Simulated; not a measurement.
Computed results, one entry a study.

**Au in Cu(100), 2x2: scattering by a point defect**

The cell holds 56 atoms: 55 Cu and 1 Au. Its edges and angles: a = 5.112 Å, b = 5.112 Å, c = 25.305 Å, α = 90.0°, β = 90.0°, γ = 90.0°. It derives from Cu. Regions: lead, 32 atoms (32 Cu); scattering region, 24 atoms (23 Cu and 1 Au). The structure is stacked along c, and the current runs across the ab planes.

| Quantity | Value |
| --- | --- |
| method | plane-wave DFT, PBE, PAW files; relaxation with the lead's layers held; PAW set soft_1 (and 2 further levels or steps) |
| program | unnamed code |
| settings of one run | cutoff 420 eV, 4×4×1 k-mesh, Fermi-Dirac occupations, smearing width 0.1 eV, face Cu(100), defect Au, site substitutional, lateral cell 2x2, PAW set soft 1 |
| cost | 3 runs, 7.3 min in all on 4 threads of Intel Xeon 6975P-C (Granite Rapids), shared host (the runs of this entry) |
| notes | The program’s warnings: symmetry narrowed by constraints. Spin-orbit coupling is left out, which matters for Au. |
| share of channels that pass, rigid | 0.978 |
| area resistance, rigid | 0.0210 fΩ m² |
| resistivity per at.% from the area resistance, times 3/4, rigid | 0.348 µΩ cm |
| share of channels that pass, relaxed | 0.957 |
| area resistance, relaxed | 0.0407 fΩ m² |
| resistivity per at.% from the area resistance, times 3/4, relaxed | 0.675 µΩ cm |

The plane of defects adds 0.041 fΩ m². Scaled to one atomic per cent that is 0.90 µΩ cm as it stands and 0.68 with the factor 3/4 for isotropic scattering on a spherical Fermi surface. These are rough estimates of the dilute value, not bounds. One Au in each 2x2 cell reflects 4.3 % of the lead's channels.

[Hosts, paths, dates, database ids (printed as entryN), source tags and the programs' standing remarks are cut or masked in the printed files.]
